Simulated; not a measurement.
# Localised basis functions on antifluorite-type Li2S, displaced supercell (96 atoms)

Aim: test how closely localised support functions follow the reference on antifluorite-type Li2S, displaced supercell (96 atoms), and at what cost. A setting counts as converged where the r.m.s. difference of forces stays under 1 % of the r.m.s. force.

Calculated with an electronic-structure code; Kohn-Sham DFT, PBE, PAW (set soft_2), plane waves.

## 1. The starting structure

The cell holds 96 atoms: 32 S and 64 Li. Its edges and angles: a = 11.420 Å, b = 11.420 Å, c = 11.420 Å, α = 90.0°, β = 90.0°, γ = 90.0°. It derives from Li2S (fluorite-type), repeated 2×2×2. Antifluorite-type Li2S (a = 5.71 Å), 2 x 2 x 2 conventional cells; every coordinate displaced by a Gaussian of 0.09 Å.

What the set-up can't give: Sampling is at Γ alone, for a cell whose shortest periodic width is 11 Å.

## 2. Plane-wave single point

The first run fixes the reference, at a cutoff of 420 eV.

input.yaml reads:

```yaml
crystal:
  lattice:
    - [11.42, 0.0, 0.0]
    - [0.0, 11.42, 0.0]
    - [0.0, 0.0, 11.42]
  atoms:
    - { symbol: S, position: [0.00168, 0.99977, 0.00693] }
    - { symbol: Li, position: [0.12517, 0.12603, 0.12442] }
    - { symbol: Li, position: [0.37773, 0.36316, 0.38227] }
    - { symbol: S, position: [0.98747, 0.24469, 0.26176] }
    - { symbol: Li, position: [0.13092, 0.37737, 0.36905] }
    - { symbol: Li, position: [0.3741, 0.14152, 0.12945] }
    - { symbol: S, position: [0.25682, 0.99772, 0.24252] }
    - { symbol: Li, position: [0.37597, 0.12775, 0.38474] }
    - { symbol: Li, position: [0.11525, 0.37254, 0.12565] }
    - { symbol: S, position: [0.24393, 0.24363, 0.9864] }
    - { symbol: Li, position: [0.38754, 0.3897, 0.12106] }
    - { symbol: Li, position: [0.12268, 0.12128, 0.36976] }
    - { symbol: S, position: [0.99224, 0.00028, 0.48098] }
    - { symbol: Li, position: [0.13217, 0.12691, 0.61045] }
    - { symbol: Li, position: [0.36472, 0.36652, 0.87769] }
    - { symbol: S, position: [0.99525, 0.24137, 0.75379] }
    - { symbol: Li, position: [0.11847, 0.37082, 0.87204] }
    - { symbol: Li, position: [0.37354, 0.11804, 0.62598] }
    - { symbol: S, position: [0.26265, 0.0101, 0.74362] }
    - { symbol: Li, position: [0.3803, 0.11371, 0.87504] }
    - { symbol: Li, position: [0.12447, 0.37721, 0.62686] }
    - { symbol: S, position: [0.26686, 0.24414, 0.5032] }
    - { symbol: Li, position: [0.36938, 0.38284, 0.63141] }
    - { symbol: Li, position: [0.12478, 0.13076, 0.87555] }
    - { symbol: S, position: [0.99886, 0.48534, 0.999] }
    - { symbol: Li, position: [0.11824, 0.62633, 0.12548] }
    - { symbol: Li, position: [0.35475, 0.89046, 0.37667] }
    - { symbol: S, position: [0.99921, 0.75121, 0.23684] }
    - { symbol: Li, position: [0.11766, 0.87891, 0.37608] }
    - { symbol: Li, position: [0.3728, 0.63676, 0.12148] }
    - { symbol: S, position: [0.25306, 0.50375, 0.24795] }
    - { symbol: Li, position: [0.3723, 0.63623, 0.38083] }
    - { symbol: Li, position: [0.11858, 0.88356, 0.12721] }
    - { symbol: S, position: [0.24748, 0.76366, 0.01108] }
    - { symbol: Li, position: [0.37565, 0.87046, 0.12731] }
    - { symbol: Li, position: [0.12539, 0.62702, 0.37775] }
    - { symbol: S, position: [0.01297, 0.50665, 0.49141] }
    - { symbol: Li, position: [0.11714, 0.62265, 0.61078] }
    - { symbol: Li, position: [0.36854, 0.88062, 0.88035] }
    - { symbol: S, position: [0.00389, 0.75138, 0.74607] }
    - { symbol: Li, position: [0.12904, 0.87982, 0.89338] }
    - { symbol: Li, position: [0.38509, 0.63474, 0.6362] }
    - { symbol: S, position: [0.24359, 0.50009, 0.76616] }
    - { symbol: Li, position: [0.38303, 0.62428, 0.87668] }
    - { symbol: Li, position: [0.13343, 0.86849, 0.63604] }
    - { symbol: S, position: [0.25337, 0.7523, 0.50373] }
    - { symbol: Li, position: [0.36545, 0.88741, 0.62359] }
    - { symbol: Li, position: [0.11597, 0.63442, 0.86838] }
    - { symbol: S, position: [0.48721, 0.00654, 0.00486] }
    - { symbol: Li, position: [0.62682, 0.12445, 0.1352] }
    - { symbol: Li, position: [0.87575, 0.37714, 0.36572] }
    - { symbol: S, position: [0.49879, 0.24459, 0.25477] }
    - { symbol: Li, position: [0.629, 0.37075, 0.37437] }
    - { symbol: Li, position: [0.85454, 0.13369, 0.12449] }
    - { symbol: S, position: [0.75222, 0.00335, 0.24458] }
    - { symbol: Li, position: [0.87497, 0.12074, 0.37555] }
    - { symbol: Li, position: [0.62486, 0.37314, 0.12051] }
    - { symbol: S, position: [0.76288, 0.24627, 0.00243] }
    - { symbol: Li, position: [0.86715, 0.36285, 0.11352] }
    - { symbol: Li, position: [0.62636, 0.12495, 0.37982] }
    - { symbol: S, position: [0.51351, 0.01616, 0.49083] }
    - { symbol: Li, position: [0.62192, 0.12975, 0.61947] }
    - { symbol: Li, position: [0.86862, 0.37096, 0.88542] }
    - { symbol: S, position: [0.50093, 0.2509, 0.72743] }
    - { symbol: Li, position: [0.61978, 0.38073, 0.86502] }
    - { symbol: Li, position: [0.87469, 0.12778, 0.6353] }
    - { symbol: S, position: [0.74459, 0.99166, 0.7414] }
    - { symbol: Li, position: [0.87111, 0.11114, 0.86637] }
    - { symbol: Li, position: [0.63123, 0.37974, 0.63134] }
    - { symbol: S, position: [0.74313, 0.24618, 0.49836] }
    - { symbol: Li, position: [0.87935, 0.36683, 0.63184] }
    - { symbol: Li, position: [0.61833, 0.12027, 0.85924] }
    - { symbol: S, position: [0.50032, 0.49259, 0.98202] }
    - { symbol: Li, position: [0.62883, 0.63561, 0.11943] }
    - { symbol: Li, position: [0.88033, 0.87174, 0.3768] }
    - { symbol: S, position: [0.51927, 0.75759, 0.2497] }
    - { symbol: Li, position: [0.6336, 0.87476, 0.37114] }
    - { symbol: Li, position: [0.88261, 0.62747, 0.13339] }
    [... 12 atom lines left out ...]
    - { symbol: S, position: [0.74526, 0.50294, 0.74538] }
    - { symbol: Li, position: [0.87589, 0.63965, 0.86919] }
    - { symbol: Li, position: [0.6186, 0.85914, 0.60604] }
    - { symbol: S, position: [0.74291, 0.75603, 0.49661] }
    - { symbol: Li, position: [0.86863, 0.87377, 0.62179] }
    - { symbol: Li, position: [0.62759, 0.63225, 0.8645] }
kpoints:
  mp_grid: { grid: [1, 1, 1] }
hamiltonian:
  xc: pbe
scf:
  occupations: { method: fixed }
output:
  forces: true
  stress: true
  populations: intrinsic
  dos:
    method: { smearing: { sigma: 0.1 } }
    de: 0.1
    projected: { site_lists: { Li: [Li], S: [S] } }
  eigenvalues: true
  write_density: true
  write_potential: true
  volumetric_format: npy
  elf: true
```

Command:

```bash
$ dft run input.yaml --threads 4 --pin off --max-ram 8192MiB --backend cpu --events-out ev --progress --plain --runs-dir out
```

Numbers of over 12 decimals in the logs are rounded to 6 here.

Log:

```text
Engine: dft, aarch64-unknown-linux-gnu
Pseudopotentials: kind: paw
Pseudopotential: S, paw, valence charge 6, recommended cutoff 420 eV (normal), S.paw
Pseudopotential: Li, paw, valence charge 3, recommended cutoff 420 eV (normal), Li.paw
[... 5 lines on functional and potentials left out ...]
Crystal: 96 atoms, lattice volume = 1489.355 Å³
Basis set: ecut = 420 eV, 29039 PW (Γ), exchange–correlation on 160×160×160 points (8 copies of the dense FFT grid, shifted against one another)
Bands: 288, of which v1, the nominal top of the filled ones, is band 192 counted from 1 (191 counted from 0)
Symmetry: 1 space group operations
Space group: P1 (ITA 1), of the structure as read, at distance tolerance 1.1e-4 Å
k-points: 1
[... 5 lines on functional and potentials left out ...]
Initial density: superposition of atomic densities (neutral atoms: chi_scale 0, normalization atom), corrected by the library's trained network
Initial wavefunctions: pseudopotential atomic-orbital guess
Functional: x = pbe(κ = 0.804, μ = 0.219515), c = pbe(β = 0.066725)
SCF iter   1: F=—  HF=-42091.730192 eV  |F-HF|=—  |Δ(HF+E_count)|=         —  Δρ=4.82e-4  dr2=5.79e-3  ethr=1.77e-3  ⟨swp⟩=5.0  Hψ=953  notcnv=0  defer=93
preconditioner: auto → Resta (q_TF=auto, 2.177 Å⁻¹)  ε∞=3.1  [insulator: Δε(μ)=3.225 eV  Ē_g=10.532 eV  n_scr=250 (ndim 8)  ℏωp=15.4 eV  f_vac=0.002  ε∞_Penn≈3.1]
SCF iter   2: F=—  HF=-42091.685611 eV  |F-HF|=—  |Δ(HF+E_count)|=   4.46e-2  Δρ=2.05e-4  dr2=7.42e-4  ethr=1.51e-6  ⟨swp⟩=2.0  Hψ=462  notcnv=0  defer=94
SCF iter   3: F=—  HF=-42091.686705 eV  |F-HF|=—  |Δ(HF+E_count)|=   1.09e-3  Δρ=8.72e-5  dr2=1.49e-4  ethr=1.93e-7  ⟨swp⟩=2.0  Hψ=294  notcnv=0  defer=94
SCF iter   4: F=—  HF=-42091.686922 eV  |F-HF|=—  |Δ(HF+E_count)|=   2.18e-4  Δρ=1.76e-5  dr2=8.68e-6  ethr=3.88e-8  ⟨swp⟩=2.0  Hψ=324  notcnv=0  defer=93
SCF iter   5: F=—  HF=-42091.686833 eV  |F-HF|=—  |Δ(HF+E_count)|=   8.90e-5  Δρ=6.18e-6  dr2=8.88e-7  ethr=2.26e-9  ⟨swp⟩=2.0  Hψ=388  notcnv=0  defer=92
SCF iter   6: F=-42091.686834 eV  HF=-42091.686834 eV  |F-HF|=3.74e-8  |Δ(HF+E_count)|=   9.41e-7  Δρ=1.23e-6  dr2=3.23e-8  ethr=2.60e-11  ⟨swp⟩=23.0  Hψ=2997  notcnv=0
SCF 1 converged in 6 iterations: F = -42091.686834 eV  dr2 = 3.23e-8
  greatest PAW one-centre occupation: 1.000 electrons in one spin orbital (limit 2), on the Li atom at site 53 (counted from 0), in its partial waves of l = 0
SCF converged after 6 iterations
Free energy (F): -42091.686834 eV
Harris-Foulkes:  -42091.686834 eV  (|F-HF|=3.74e-8)
Internal energy: -42091.686834 eV  (E = F + TS)
E sigma→0 (E₀):  -42091.686834 eV
Fermi energy:    2.408830 eV
--- Per-component energies (eV) ---
  E_band       = -5705.164062
  E_kinetic    = 4894.651707
  E_local      = -12003.341879  (includes V_loc(G=0)·N_el)
  E_nonlocal   = -1216.807260
  E_hartree    = 3675.138509
  E_xc         = -3848.500948
  E_vxc        = -3753.900404  (∫ρ·V_xc dr)
  E_paw        = -20560.249961  (= ΣΔE_a)
  E_vpaw       = -976.044868  (= ΣTr[D̂ρ^β])
  E_aug_tail   = 0.000963  (compensation charges beyond the density's cutoff)
  E_ewald      = -13032.577966
  E_smearing   = -0.000000  (= −TS)
  E_closure    = -0.000000  (closes the sum)
  Σ components = -42091.686834   (vs F -42091.686834, Δ=0.00e0)
--- Forces (eV/Å), atoms counted from 1 ---
  atom   1  S     -0.32639205     0.21071131    -0.44474022
  atom   2  Li    -0.12074323     0.00532698    -0.00060105
  atom   3  Li     0.17741319     0.50014223    -0.21619087
  atom   4  S      0.98458376     0.26972813    -0.72572086
  atom   5  Li    -0.03152190    -0.19708588     0.04183368
  atom   6  Li    -0.13716962    -0.34160770    -0.19479943
  atom   7  S     -0.63556190     0.49113349     0.43825119
  atom   8  Li     0.21954113    -0.22747473    -0.47793613
  atom   9  Li     0.22243413    -0.07759744     0.00647476
  atom  10  S      0.31765315     0.28988401     0.91545385
  atom  11  Li    -0.36978994    -0.25177023     0.21279898
  atom  12  Li     0.10461443     0.09837823    -0.10231442
  atom  13  S      0.63045988    -0.10372572     1.28669724
  atom  14  Li    -0.22079420    -0.13720365     0.24915931
[...]
atom  95  Li     0.16782591     0.03130918    -0.01121872
  atom  96  Li     0.10960914    -0.27709722     0.36696457
  max |Σ_I F_I| component: 2.26e-5 eV/Å
--- Stress (GPa, compression-positive) ---
        0.905333       0.038318       0.078288
        0.038318       1.009779      -0.132422
        0.078288      -0.132422       0.900192
  P = ⅓ Tr σ = 0.9384 GPa (9.384 kbar)
--- Band table (eV) ---
  k-point 0: bands = ["-42.3866", "-42.3242", "-42.3160", "-42.2999", [... 272 levels ...], "10.3493", "10.3773", "10.3989", "10.4281", "10.4365", "10.4390", "10.4501", "10.4879", "10.5220", "10.5251", "10.5475", "10.5545"]
--- intrinsic populations: 96 sites ---
  site symbol       q [e]
     0      S      7.2813
     1     Li      2.3598
     2     Li      2.3581
[...]
95     Li      2.3603
  spilling = 0.000000 (of n_electrons = 384.000000)
```

Run time: 18 s. Hardware: 4 threads of Arm Neoverse V1, shared host; peak memory 1.5 GiB; 69 s of CPU time.

In the SCF lines HF is the Harris–Foulkes energy and dr2 the Hartree energy of the density residual, in eV; the loop may stop once dr2 is under the threshold and the program's other checks hold. Hψ counts applications of the Hamiltonian.

Numbers from this run:

| Property | Result |
| --- | --- |
| free energy | -42091.6868 eV |
| free energy per atom | -438.4551 eV/atom |
| SCF cycles | 6 |
| pressure | 0.9384 GPa |
| r.m.s. force component | 0.4134 eV/Å |
| longest force | 1.911 eV/Å |
| Fermi energy | 2.409 eV |
| gap (highest filled to lowest empty level) | 3.219 eV |

The r.m.s. force component of 0.41 eV/Å sets the scale for the differences below.

## 3. Support functions medium

The cell is solved in localised support functions.

This step: Kohn-Sham DFT, PBE, PAW (set soft_2), localised support functions (medium).

input.yaml, the sections that differ from step 2:

```yaml
scf:
  occupations: { method: fixed }
  eigensolver: { kind: { support_functions: { accuracy: medium } } }
  max_iter: 150
output:
  forces: true
  eigenvalues: true
# crystal, kpoints, hamiltonian: as in step 2
```

Log:

```text
Warning: scf.eigensolver.kind.support_functions: disabling space-group detection — the functions' gradient is summed over unrotated k-points, so no spatial operation reduces the k-mesh or symmetrises the density; time reversal is kept, so that k and −k are solved as one point where they differ and the mesh holds both, and exact exchange and, on two spinor components, a DFT+U term hold to it where the run has them: [...]
settings of this run that can trade accuracy for cost: scf.eigensolver.kind.support_functions [...]
[...]
Crystal: 96 atoms, lattice volume = 1489.355 Å³
Basis set: ecut = 420 eV, 29039 PW (Γ), exchange–correlation on 160×160×160 points (8 copies of the dense FFT grid, shifted against one another)
Bands: 231, of which v1, the nominal top of the filled ones, is band 192 counted from 1 (191 counted from 0)
Symmetry: 1 space group operations
k-points: 1
[...]
SCF iter   1: F=—  HF=-42082.134155 eV  |F-HF|=—  |Δ(HF+E_count)|=         —  Δρ=2.47e-2  dr2=1.11e1  ethr=1.00e-1
[...]
SCF iter   8: F=—  HF=-42091.699865 eV  |F-HF|=—  |Δ(HF+E_count)|=   5.31e-4  Δρ=9.15e-6  dr2=3.47e-6  ethr=5.25e-9  κ⁻¹=3.9e-7(r=6)
SCF iter   9: F=-42091.700263 eV  HF=-42091.700263 eV  |F-HF|=1.32e-7  |Δ(HF+E_count)|=   3.98e-4  Δρ=4.22e-6  dr2=3.43e-7  ethr=9.04e-10
SCF 1 converged in 9 iterations: F = -42091.704212 eV  dr2 = 3.43e-7
[...]
SCF converged after 9 iterations
Stability not checked: this state was not tested for a lower state beside it, because the mixer in use, unlike msr1, does not test its closes by its own steps (another_mixer; see scf.mixing.algorithm and scf.lower_state_search)
Free energy (F): -42091.704212 eV
[...]
Internal energy: -42091.704212 eV  (E = F + TS)
E sigma→0 (E₀):  -42091.704212 eV
Fermi energy:    2.408648 eV
[...]
Σ components = -42091.704212   (vs F -42091.704212, Δ=0.00e0)
--- Forces (eV/Å), atoms counted from 1 ---
  atom   1  S     -0.32633420     0.21076877    -0.44471080
  atom   2  Li    -0.12080500     0.00496802    -0.00046679
  atom   3  Li     0.17658419     0.49951160    -0.21715171
  atom   4  S      0.98447940     0.26950762    -0.72566785
[...]
atom  96  Li     0.10847220    -0.27835921     0.36690991
  max |Σ_I F_I| component: 1.05e-2 eV/Å
--- Band table (eV) ---
[...]
```

Elapsed: 77 s, on 4 threads; peak memory 2.7 GiB.

The program notes that the band table was not solved further than the SCF left it and it switched symmetry off.

Keys that differ from the reference: support_functions.accuracy = "medium" and scf.max_iter = 150.

Forces differ from the reference by 0.71 meV/Å r.m.s., 0.17 % of their size, well within a tolerance of 1 %; the energy by -0.18 meV/atom. It took 77 s and 9 cycles; the reference's time can't be set against it, since the two runs asked for unlike analyses.

## 4. Support functions low

The cell is solved in localised support functions.

This step: Kohn-Sham DFT, PBE, PAW (set soft_2), localised support functions (low).

input.yaml, the sections that differ from step 3:

```yaml
scf:
  occupations: { method: fixed }
  eigensolver: { kind: { support_functions: { accuracy: low } } }
  max_iter: 150
# crystal, kpoints, hamiltonian, output: as in step 3
```

Log:

```text
[...]
Crystal: 96 atoms, lattice volume = 1489.355 Å³
Basis set: ecut = 420 eV, 29039 PW (Γ), exchange–correlation on 160×160×160 points (8 copies of the dense FFT grid, shifted against one another)
Bands: 231, of which v1, the nominal top of the filled ones, is band 192 counted from 1 (191 counted from 0)
Symmetry: 1 space group operations
k-points: 1
[...]
SCF iter   1: F=—  HF=-42082.134155 eV  |F-HF|=—  |Δ(HF+E_count)|=         —  Δρ=2.47e-2  dr2=1.11e1  ethr=1.00e-1
[...]
SCF iter   7: F=—  HF=-42091.699334 eV  |F-HF|=—  |Δ(HF+E_count)|=   8.83e-4  Δρ=2.44e-5  dr2=2.02e-5  ethr=3.49e-8  κ⁻¹=5.2e-6(r=5)
SCF iter   8: F=-42091.699866 eV  HF=-42091.699865 eV  |F-HF|=1.18e-6  |Δ(HF+E_count)|=   5.31e-4  Δρ=9.15e-6  dr2=3.47e-6  ethr=5.25e-9
SCF 1 converged in 8 iterations: F = -42091.704210 eV  dr2 = 3.47e-6
[...]
SCF converged after 8 iterations
[...]
Free energy (F): -42091.704210 eV
[...]
Internal energy: -42091.704210 eV  (E = F + TS)
E sigma→0 (E₀):  -42091.704210 eV
Fermi energy:    2.408528 eV
[...]
Σ components = -42091.704210   (vs F -42091.704210, Δ=0.00e0)
--- Forces (eV/Å), atoms counted from 1 ---
  atom   1  S     -0.32630704     0.21081604    -0.44464214
  atom   2  Li    -0.12084132     0.00498109    -0.00048703
  atom   3  Li     0.17662715     0.49954169    -0.21709292
  atom   4  S      0.98445508     0.26945544    -0.72573517
[...]
atom  96  Li     0.10848147    -0.27835718     0.36692703
  max |Σ_I F_I| component: 1.06e-2 eV/Å
--- Band table (eV) ---
[...]
```

Wall time 70 s (4 threads); peak memory 2.7 GiB.

Keys that differ from the reference: support_functions.accuracy = "low" and scf.max_iter = 150.

Forces differ from the reference by 0.72 meV/Å r.m.s., 0.17 % of their size, well within a tolerance of 1 %; the energy by -0.18 meV/atom. It took 70 s and 8 cycles; the reference's time can't be set against it, since the two runs asked for unlike analyses.

## 5. Support functions high

The cell is solved in localised support functions.

This step: Kohn-Sham DFT, PBE, PAW (set soft_2), localised support functions (high).

input.yaml, the sections that differ from step 4:

```yaml
scf:
  occupations: { method: fixed }
  eigensolver: { kind: { support_functions: { accuracy: high } } }
  max_iter: 150
# crystal, kpoints, hamiltonian, output: as in step 4
```

Log:

```text
[...]
Crystal: 96 atoms, lattice volume = 1489.355 Å³
Basis set: ecut = 420 eV, 29039 PW (Γ), exchange–correlation on 160×160×160 points (8 copies of the dense FFT grid, shifted against one another)
Bands: 231, of which v1, the nominal top of the filled ones, is band 192 counted from 1 (191 counted from 0)
Symmetry: 1 space group operations
k-points: 1
[...]
SCF iter   1: F=—  HF=-42085.212023 eV  |F-HF|=—  |Δ(HF+E_count)|=         —  Δρ=2.49e-2  dr2=1.13e1  ethr=1.00e-1
[...]
SCF iter  10: F=—  HF=-42091.712279 eV  |F-HF|=—  |Δ(HF+E_count)|=   1.52e-5  Δρ=1.64e-6  dr2=3.02e-8  ethr=1.35e-10  κ⁻¹=2.1e-8(r=7)
SCF iter  11: F=-42091.712291 eV  HF=-42091.712291 eV  |F-HF|=2.24e-9  |Δ(HF+E_count)|=   1.13e-5  Δρ=5.26e-7  dr2=4.21e-9  ethr=7.86e-12
SCF 1 converged in 11 iterations: F = -42091.712377 eV  dr2 = 4.21e-9
[...]
SCF converged after 11 iterations
[...]
Free energy (F): -42091.712377 eV
[...]
Internal energy: -42091.712377 eV  (E = F + TS)
E sigma→0 (E₀):  -42091.712377 eV
Fermi energy:    2.408725 eV
[...]
Σ components = -42091.712377   (vs F -42091.712377, Δ=0.00e0)
--- Forces (eV/Å), atoms counted from 1 ---
  atom   1  S     -0.32648013     0.21077746    -0.44467250
  atom   2  Li    -0.12074853     0.00535073    -0.00056406
  atom   3  Li     0.17736828     0.50014496    -0.21622317
  atom   4  S      0.98461762     0.26970779    -0.72584396
[...]
atom  96  Li     0.10954865    -0.27714927     0.36698933
  max |Σ_I F_I| component: 2.82e-4 eV/Å
--- Band table (eV) ---
[...]
```

Wall time 3.5 min (4 threads); peak memory 4.9 GiB; 14 min of CPU time.

Keys that differ from the reference: support_functions.accuracy = "high" and scf.max_iter = 150.

Forces differ from the reference by 0.062 meV/Å r.m.s., 0.015 % of their size, well within a tolerance of 1 %; the energy by -0.27 meV/atom. It took 3.5 min and 11 cycles; the reference's time can't be set against it, since the two runs asked for unlike analyses.

(Continued in part 2 of 3.)

[Logs are printed without paths, hosts, clocks, repeated set-up lines and the standing remarks that a program may print on its own settings, such as how far it seeks lower states.]

[Hosts, paths, dates, database ids (printed as entryN), source tags and the programs' standing remarks are cut or masked in the printed files.]
